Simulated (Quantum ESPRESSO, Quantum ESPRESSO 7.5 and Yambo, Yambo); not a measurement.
## Excitons of SnSeS (1T monolayer (Janus)): kernels and approximations

Aim: follow the lowest exciton of SnSeS (1T monolayer (Janus)) as the mesh is refined.

Program: Quantum ESPRESSO 7.5 and Yambo 5.3.0. Level of theory: PBE and many-body steps on it, plane waves. Results are calculated unless marked as measured.

### Step 1. The structure

The cell holds 3 atoms: 1 Sn, 1 S and 1 Se. Cell: a = 3.789 Å, b = 3.789 Å, c = 15.000 Å, α = 90.0°, β = 90.0°, γ = 120.0°. Vacuum lies along c.

The structure was relaxed with PBE. The runs that relaxed it are not among those shown.

### Step 2. Empty states on the mesh, 6×6×1 mesh, 153 bands

This step: Quantum ESPRESSO 7.5; DFT, PBE, plane waves, norm-conserving pseudopotentials.

The sums over transitions need many empty states on a uniform mesh; this step solves for them.

Input file pw.in:

```
&control
  calculation = 'nscf'
  prefix = 'x'
  outdir = 'o'
  pseudo_dir = 'pseudo'
/
&system
  ibrav = 0
  nat = 3
  ntyp = 3
  ecutwfc = 104.0
  nbnd = 153
  force_symmorphic = .true.
/
&electrons
  conv_thr = 1e-9
  electron_maxstep = 80
  diago_full_acc = .true.
  diago_thr_init = 5e-6
/
ATOMIC_SPECIES
  Sn 118.71 Sn.upf
  S 32.06 S.upf
  Se 78.971 Se.upf
CELL_PARAMETERS angstrom
  3.7894614541 -0.0000000000 0.0000000000
  -1.8947307270 3.2817698859 0.0000000000
  0.0000000000 0.0000000000 15.0000000000
ATOMIC_POSITIONS crystal
  Sn 0.0000000000 0.0000000000 0.5034423707
  S 0.3333333333 0.6666666667 0.6008069445
  Se 0.6666666667 0.3333333333 0.3957506848
K_POINTS automatic
  6 6 1 0 0 0
```

On the command line:

```bash
$ OMP_NUM_THREADS=1 mpirun -n 4 pw.x -nk 4 -in pw.in > pw.out
```

Output:

```text
Program PWSCF v.7.5 starts

     This program is part of the open-source Quantum ESPRESSO suite
     for quantum simulation of materials; please cite
         "P. Giannozzi et al., J. Phys.:Condens. Matter 21 395502 (2009);
         "P. Giannozzi et al., J. Phys.:Condens. Matter 29 465901 (2017);
         "P. Giannozzi et al., J. Chem. Phys. 152 154105 (2020);
     in publications or presentations arising from this work. More details at

     Atomic positions and unit cell read from directory:
     o/x.save/

     Message from routine setup:
[...]
-207.3500-146.8413-146.8413-146.8098-129.6006 -85.3785 -85.3783 -85.3730
[...]
23.9340  24.7912  24.8204  24.9983  25.3696  25.3765  25.7798  26.0355
     [... 8 further rows ...]
    43.0473  43.1703  43.1775  43.7665  43.7886  43.8774  44.3406  44.6822
    44.8225

          k = 0.0000-0.5774 0.0000 ( 22552 PWs)   bands (ev):

     [... further k-points ...]

     highest occupied, lowest unoccupied level (ev):    -0.4541    0.5076

     XML data file, pseudopotentials, collected wavefunctions

=------------------------------------------------------------------------------=
   JOB DONE.
=------------------------------------------------------------------------------=
```

Wall time 73 s (4 MPI ranks of Arm Neoverse V1, shared host); peak memory 1.6 GiB.

This step gave:

* gap: 0.9617 eV
* k of the valence top: 0, 0, 0
* k of the conduction bottom: 0, -0.5, 0
* least direct gap: 1.359 eV
* k points computed: 7
* lowest point of the top converged band, above the valence top: 43.89 eV

On this mesh the gap is 0.962 eV.

The density comes from a self-consistent run that is not shown.

### Step 3. Conversion and set-up

This step: Yambo 5.3.0; conversion and set-up on PBE, plane waves, norm-conserving pseudopotentials.

The states are converted to the many-body program's format and the q mesh is built.

On the command line:

```bash
$ (cd o/x.save; p2y > p2y.log; mv SAVE ../..); yambo > setup.log
```

Output:

```text
 Yambo, version 5.3.0

 [02] CORE Variables Setup
 =========================

  [02.01] Unit cells
  ==================

  Cell kind             :  HCP
  Atoms in the cell     :  Sn  S  Se
  number of Sn atoms    :  1
  number of S  atoms    :  1
  number of Se atoms    :  1

  List of atomic masses
  Mass of Sn    :  118.7100
  Mass of S     :  32.06000
  Mass of Se    :  78.97100

  List of atomic coordinates    : [cc]
  Sn1       :   0.00000   0.00000  14.27052  order 1
  S1       : -0.29506E-09   4.1344       17.030      order 2
[...]
BZ  Q-points                                      :   36

 K/Q-points units:
 rlu = crystal or reduced units; cc = cartesian coordinates; iku = interal k-units

 Q [1]          [rlu]:  0.000000  0.000000  0.000000
 Q [2]          [rlu]: -0.23073E-16  0.16667       0.0000
 Q [3]          [rlu]: -0.46145E-16  0.33333       0.0000
 Q [4]          [rlu]:  0.69218E-16 -0.50000       0.0000
 Q [5]          [rlu]:  0.166667  0.166667  0.000000
 Q [6]          [rlu]:  0.166667  0.333333  0.000000
 Q [7]          [rlu]:  0.333333  0.333333  0.000000

  [03.01] X indexes
  =================

   [03.01.01] Sigma indexes
   ========================

 [06] Game Over & Game summary
```

### Step 4. Screening and self-energy, 6×6×1 mesh, 153 bands, screening to 142.9 eV

G0W0 replaces the xc potential by the self-energy, built once from these orbitals. Only a window of levels is corrected, while the sums run over the empty bands that the input names.

This step: G0W0 on PBE, plane waves, norm-conserving pseudopotentials.

Input file gw1.in:

```
HF_and_locXC
gw0
dyson
ppa
em1d
rim_cut
rim_w
RandQpts= 3000000
RandGvec= 100 RL
CUTGeo= "slab z"
RandGvecW= 9 RL
EXXRLvcs= 104 Ry
VXCRLvcs= 416 Ry
Chimod= "HARTREE"
% BndsRnXp
 1 | 153 |
%
NGsBlkXp= 10.5 Ry
% LongDrXp
 1 | 1 | 0 |
%
% GbndRnge
 1 | 153 |
%
DysSolver= "n"
ExtendOut
PPAPntXp= 27.21138 eV
% QPkrange
 1 | 7 | 22 | 28 |
%
```

On the command line:

```bash
$ OMP_NUM_THREADS=1 mpirun -n 4 yambo -F gw1.in -J gw1 -C gw1 > gw1.log
```

Output:

```text
 Yambo, version 5.3.0

 [02] CORE Variables Setup
 =========================

  [... cell, symmetries and grids as in the set-up ...]

  [02.05] Energies & Occupations
  ==============================

  [X] === General ===
  [X] Electronic Temperature                        :  0.000000  0.000000 [eV K]
  [X] Bosonic    Temperature                        :  0.000000  0.000000 [eV K]
  [X] Finite Temperature mode                       : no
  [X] El. density                                   :  0.27876E+24 [cm-3]
[...]
Sc bands terminator                              : no
  Sx RL components                                 :  22635

  QP @ state[ 1 ] K range                          :   1   7
  QP @ state[ 1 ] b range                          :  22  28
  GF energies kind                                 : Perdew, Burke & Ernzerhof(X)+Perdew, Burke & Ernzerhof(C)
  GF WF`s kind                                     : Perdew, Burke & Ernzerhof(X)+Perdew, Burke & Ernzerhof(C)
  Xs energies kind                                 : Perdew, Burke & Ernzerhof(X)+Perdew, Burke & Ernzerhof(C)
  Xs WF`s kind                                     : Perdew, Burke & Ernzerhof(X)+Perdew, Burke & Ernzerhof(C)

 [14] Game Over & Game summary
```

This step gave:

```yaml
g0w0_gap_on_the_mesh: 2.156 eV
starting_gap_on_the_mesh: 0.9617 eV
k_of_the_valence_top: 0, 0, 0
k_of_the_conduction_bottom: 0, -0.5, 0
least_direct_g0w0_gap_on_the_computed_points: 2.663 eV
```

The gap on the mesh goes from 0.96 eV to 2.16 eV, a correction of +1.19 eV.

The gap opens by 1.195 eV; the next steps shift the empty bands rigidly by 1.305 eV, the correction at the start's least direct gap.

### Step 5. Excitons

Optical absorption needs the electron-hole interaction, solved here in a basis of vertical transitions on the mesh.

This step: Bethe-Salpeter equation on PBE with a scissors shift, plane waves, norm-conserving pseudopotentials.

Input file bse2.in:

```
optics
bss
bse
em1s
dipoles
rim_cut
rim_w
RandQpts= 3000000
RandGvec= 100 RL
CUTGeo= "slab z"
RandGvecW= 9 RL
Chimod= "HARTREE"
BSKmod= "SEX"
BSEmod= "resonant"
BSSmod= "d"
BSENGexx= 30 Ry
BSENGBlk= 6 Ry
% BSEQptR
 1 | 1 |
%
% BSEBands
 22 | 30 |
%
% BEnRange
 0 | 8 | eV
%
% BDmRange
 0.1 | 0.1 | eV
%
BEnSteps= 161
% BLongDir
 1 | 0 | 0 |
%
% BndsRnXs
 1 | 85 |
%
NGsBlkXs= 6 Ry
% LongDrXs
 1 | 1 | 0 |
%
% KfnQP_E
 1.305 | 1.0 | 1.0 |
%
WRbsWF
```

On the command line:

```bash
$ OMP_NUM_THREADS=1 mpirun -n 4 yambo -F bse2.in -J bse2 -C bse2 > bse2.log
```

Output:

```text
 Yambo, version 5.3.0

 [02] CORE Variables Setup
 =========================

  [... cell, symmetries and grids as in the set-up ...]

  [02.05] Energies & Occupations
  ==============================

  [X] === General ===
  [X] Electronic Temperature                        :  0.000000  0.000000 [eV K]
  [X] Bosonic    Temperature                        :  0.000000  0.000000 [eV K]
  [X] Finite Temperature mode                       : no
  [X] El. density                                   :  0.27876E+24 [cm-3]
  [X] Fermi Level                                   : -0.454077 [eV]

  [X] === Gaps and Widths ===
  [X] Conduction Band Min                           :  0.961698 [eV]
  [X] Valence Band Max                              :  0.000000 [eV]
  [X] Filled Bands                                  :  26
  [X] Empty Bands                                   :   27  153
  [X] Direct Gap                                    :  1.358854 [eV]
  [X] Direct Gap localized at k                     :   4
  [X] Indirect Gap                                  :  0.961698 [eV]
  [X] Indirect Gap between kpts                     :   1   4
  [X] Last valence band width                       :  0.774653 [eV]
  [X] 1st conduction band width                     :  1.298098 [eV]

 [03] Transferred momenta grid and indexing
 ==========================================

 [BZ sampling] Q-grid is User defined and/or read from the database

 IBZ Q-points                                      :   7
 BZ  Q-points                                      :   36

 K/Q-points units:
 rlu = crystal or reduced units; cc = cartesian coordinates; iku = interal k-units

 Q [1]          [rlu]:  0.000000  0.000000  0.000000
 Q [2]          [rlu]: -0.23073E-16  0.16667       0.0000
 Q [3]          [rlu]: -0.46145E-16  0.33333       0.0000
 Q [4]          [rlu]:  0.69218E-16 -0.50000       0.0000
 Q [5]          [rlu]:  0.166667  0.166667  0.000000
 Q [6]          [rlu]:  0.166667  0.333333  0.000000
 Q [7]          [rlu]:  0.333333  0.333333  0.000000

  [03.01] X + BSE indexes
  =======================

   [03.01.01] Sigma indexes
   ========================

 [04] Coloumb potential Random Integration (RIM)
 ===============================================

 Performing RIM of v_slab

  [04.01] RIM initialization
  ==========================

  * Diagonal components only detected *

  8 x (sBL volume)        :  0.043788 [a.u.]
  sBZ random points       :  3000000
  Points outside the sBZ  :  24001124
  RL volume               :  0.197045 [a.u.]
  Integrated volume       :  0.197036 [a.u.]

  [04.02] RIM integrals
  =====================

  Gamma point sphere radius             :  0.039649 [a.u.]
  Points outside the sphere             :  2398760
  [Int_sBZ(q=0) 1/q^2]*(Vol_sBZ)^(-1/3) =:  7.501586
                                 should be <:  7.795600

  Summary of Coulomb integrals for non-metallic bands |Q|[au] RIM/Bare

  Q [1] 0.100000E-4 0.962285 * Q [2] 0.168858 1.002944
  Q [5] 0.292471 1.025942 * Q [3] 0.337716 1.024230
  Q [6] 0.446756 1.017703 * Q [4] 0.506574 1.014875
  Q [7] 0.584941 1.011225
  Non-periodic chartesian directions : none
  Optical renormalization            :  28.34589 [au]
  Polarizability dimension           : length

 [05] Coloumb potential CutOffslab
 =================================

 Cut directionsZ
 Slab Cutoff:Z
 Symmetry test passed : yes

 [06] External/Internal QP corrections
 =====================================

 [QP_apply] Action to be applied: USER defined scissor

  [06.01]  QP corrections report
  ==============================

  [K+QP] === General ===
  [K+QP] Electronic Temperature                     :  0.000000  0.000000 [eV K]
  [K+QP] Bosonic    Temperature                     :  0.000000  0.000000 [eV K]
  [K+QP] Finite Temperature mode                    : no
  [K+QP] El. density                                :  0.27876E+24 [cm-3]
  [K+QP] Fermi Level                                :  0.000000 [eV]

  [K+QP] === Gaps and Widths ===
[...]
[WARNING] [r,Vnl^pseudo] included in position and velocity dipoles.

  [WARNING] In case H contains other non local terms, these are neglected

 [08] Static Dielectric Matrix
 =============================

 [WR./bse2//ndb.em1s]------------------------------------------------------------
  Brillouin Zone Q/K grids (IBZ/BZ)                :    7   36    7   36
  RL vectors                                       :  26593 [WF]
  Coulomb cutoff potential                         : slab z
  Electronic Temperature                           :  0.000000 [K]
  Bosonic    Temperature                           :  0.000000 [K]
  Static diel. fun.  energies                      : Perdew, Burke & Ernzerhof(X)+Perdew, Burke & Ernzerhof(C)
  wavefunctions                                    : Perdew, Burke & Ernzerhof(X)+Perdew, Burke & Ernzerhof(C)
  Global Gauge                                     : length
  X matrix size                                    :   329
  X band range                                     :    1   85
  X e/h energy range                               : -1.000000 -1.000000 [eV]
  X Time ordering                                  : T
  X Hxc Kernel                                     : HARTREE
  X Drude frequency                                :  0.000000  0.000000
  X poles                                          :  100.0000 [o/o]
  RL vectors in the sum                            :  26593
  [r,Vnl] included                                 : yes
  Field direction                                  :  0.707107E-5  0.707107E-5   0.00000
  BZ energy Double Grid                            : no
  BZ energy DbGd points                            : 0
  BZ Q point size factor                           : -1.000000
  X Optical Averaged directions                    : none

 [09] Bethe Salpeter Equation driver
 ===================================

 [WARNING] Coulomb cutoff at q=0. Default/Suggested Lkind= bar

  [09.01] Bethe Salpeter Equation @q1
  ===================================

   [09.01.01] Transition pre-analysis @q1
   ======================================

   [09.01.02] Transition Groups build-up @q1
   =========================================

   [BSK] Transition groups (total):  14
   [BSK] Size (resonant):   720
   [BSK]         (total):   720
   [BSK] N. of matrices :  1

   [09.01.03] Loading Dipoles @q1
   ==============================

   [09.01.04] Independent Particles properties @q1
   ===============================================

   Optical renormalization       :  28.34589 [a.u.]
   Polarizability dimension      : length

   ==========================================================

   [BSE] Exchange components :   3529
   [BSE] Correlation components :   329   775

    [09.01.05.01] RIM-W interpolation
    =================================

    [WARNING] RIM-W works only for 2D semiconductors with slab cutoff
    Found compatible q grid: 2D
    q_min[ 1 ]:  0.16667      0.37624E-11   0.0000     [rlu]
     0.166667  0.083333  0.000000 [iku]
    q_min[ 2 ]:  0.23073E-16  0.16667       0.0000     [rlu]
     0.23073E-16  0.16667       0.0000     [iku]
    G-vectors :   9
    G-vectors loaded:   63
    Number of interpolated frequencies:  1

    Evaluating coefficients q = 0

    [09.01.05.02] RIM-W integrals
    =============================

    8 x (sBL volume)        :  0.043788 [a.u.]
    sBZ random points       :  3000000
    Points outside the sBZ  :  24001124
    RL volume               :  0.197045 [a.u.]
    Integrated volume       :  0.197036 [a.u.]

    [09.01.05.03] RIM integrals
    ===========================

    Comparison between head Wc = W - v averages: < Wc > [au] RIM-W/RIM

     < -Wc [Q = 1] > 0.315691E-1 0.351058E-4 * < -Wc [Q = 2] > 0.005280 0.005108
     < -Wc [Q = 3] > 0.101053E-2 0.991995E-3 * < -Wc [Q = 4] > 0.348829E-3 0.344937E-3
     < -Wc [Q = 5] > 0.001463 0.001433 * < -Wc [Q = 6] > 0.495947E-3 0.491074E-3
     < -Wc [Q = 7] > 0.240975E-3 0.239798E-3

    Comparison between head Wc = W - v averages: < Wc > [au] RIM-W/RIM

     < -Wc [G = 1,G`=0] > 0.315691E-1 0.351058E-4 * < -Wc [G = 2,G`=0] >-0.001825 0.000000
     < -Wc [G = 3,G`=0] >-0.001825 0.000000 * < -Wc [G = 4,G`=0] >-0.961016E-5  0.00000
     < -Wc [G = 5,G`=0] >-0.959149E-5  0.00000 * < -Wc [G = 6,G`=0] > 0.143744E-3  0.00000
     < -Wc [G = 7,G`=0] > 0.143722E-3  0.00000 * < -Wc [G = 8,G`=0] >-0.262248E-4  0.00000
     < -Wc [G = 9,G`=0] >-0.262229E-4  0.00000

    [09.01.05.04] Screened interaction header I/O
    =============================================

    [09.01.05.05] Main kernel loop
    ==============================

    [09.01.05.06] Wave-Function Phases
    ==================================

    [BSE] WF phases found       :  75.13228 [o/o]

   [09.01.06] BSE solver(s) @q1
   ============================

   [09.01.07] Diago Solver @q1
   ===========================

 [12] Game Over & Game summary
```

This step gave:

* transitions in the window: 720
* direct gap of the transition levels: 2.664 eV
* lowest state: 1.656 eV
* first strong exciton (over a fiftieth of the strongest listed): 1.682 eV
* binding of the lowest state below the direct gap: 1.008 eV

The lowest state lies at 1.656 eV, 1.008 eV under the direct gap.

Lines within 3 meV are set at the lowest of them, and the highest group, which the list may cut short, is left out. Exciton lines, with heights relative to the strongest:

| position (eV) | lines merged | strength, relative |
| --- | --- | --- |
| 1.656 | 1 | 0.0 |
| 1.682 | 2 | 59 |
| 1.973 | 1 | 55 |
| 1.977 | 2 | 7.4 |
| 1.999 | 1 | 52 |
| 2.028 | 1 | 0.0 |
| 2.073 | 1 | 0.0 |
| 2.096 | 5 | 100 |
| 2.462 | 2 | 0.5 |
| 2.533 | 2 | 24 |
| 2.543 | 1 | 0.0 |
| 2.558 | 1 | 0.0 |
| 2.626 | 2 | 5.7 |
| 2.645 | 1 | 0.0 |

The Im polarisability of the sheet has structure finer than the step of the table below, so its rows give means over 0.25 eV, whole bins alone (the curve runs from 0 to 8 eV). Peaks (eV: height): BSE 2.050: 7.13, 2.900: 14.6, 3.600: 39.7, 4.400: 22.5, 4.850: 17.8, 6.350: 10.9; no electron-hole interaction 3.000: 7.31, 3.850: 8.88, 4.900: 24.3, 5.400: 20.1, 5.950: 23.1, 7.400: 10.6.

Sheet polarisability (bohr); field along x; broadening 0.1 eV; transition window only. Limits: finite bands, cutoff and mesh; no spin-orbit coupling; exciton not shown settled in the k mesh. Table of Im polarisability of the sheet by photon energy; means over each step:

| photon energy (eV) | BSE | no electron-hole interaction |
| --- | --- | --- |
| 0.25 | 0.145 | 0.0715 |
| 0.50 | 0.177 | 0.0809 |
| 0.75 | 0.226 | 0.0927 |
| 1.00 | 0.308 | 0.108 |
| 1.25 | 0.490 | 0.128 |
| 1.50 | 1.31 | 0.155 |
| 1.75 | 3.08 | 0.196 |
| 2.00 | 6.13 | 0.266 |
| 2.25 | 3.35 | 0.417 |
| 2.50 | 3.31 | 1.06 |
| 2.75 | 8.71 | 2.66 |
| 3.00 | 9.74 | 6.14 |
| 3.25 | 6.57 | 2.52 |
| 3.50 | 22.6 | 3.11 |
| 3.75 | 23.3 | 6.93 |
| 4.00 | 11.8 | 5.26 |
| 4.25 | 10.6 | 4.35 |
| 4.50 | 14.8 | 11.5 |
| 4.75 | 11.1 | 18.8 |
| 5.00 | 10.4 | 17.0 |
| 5.25 | 6.31 | 11.0 |
| 5.50 | 4.77 | 13.2 |
| 5.75 | 5.80 | 10.1 |
| 6.00 | 6.81 | 17.8 |
| 6.25 | 9.06 | 9.36 |
| 6.50 | 7.61 | 6.14 |
| 6.75 | 4.88 | 6.31 |
| 7.00 | 3.22 | 6.99 |
| 7.25 | 1.84 | 8.78 |
| 7.50 | 1.56 | 10.2 |
| 7.75 | 1.26 | 8.07 |

(Continued in part 2 of 4.)

[Paths, hosts, dates, memory and timing lines, banners, echoed tables and standing remarks are left out of the program output.]

[Logs are printed without paths, hosts, clocks, repeated set-up lines and the standing remarks that a program may print on its own settings, such as how far it seeks lower states.]

[Runs of the session that timed out or met a known fault of the program may be left out.]

[Hosts, paths, dates, database ids (printed as entryN), source tags and the programs' standing remarks are cut or masked in the printed files.]
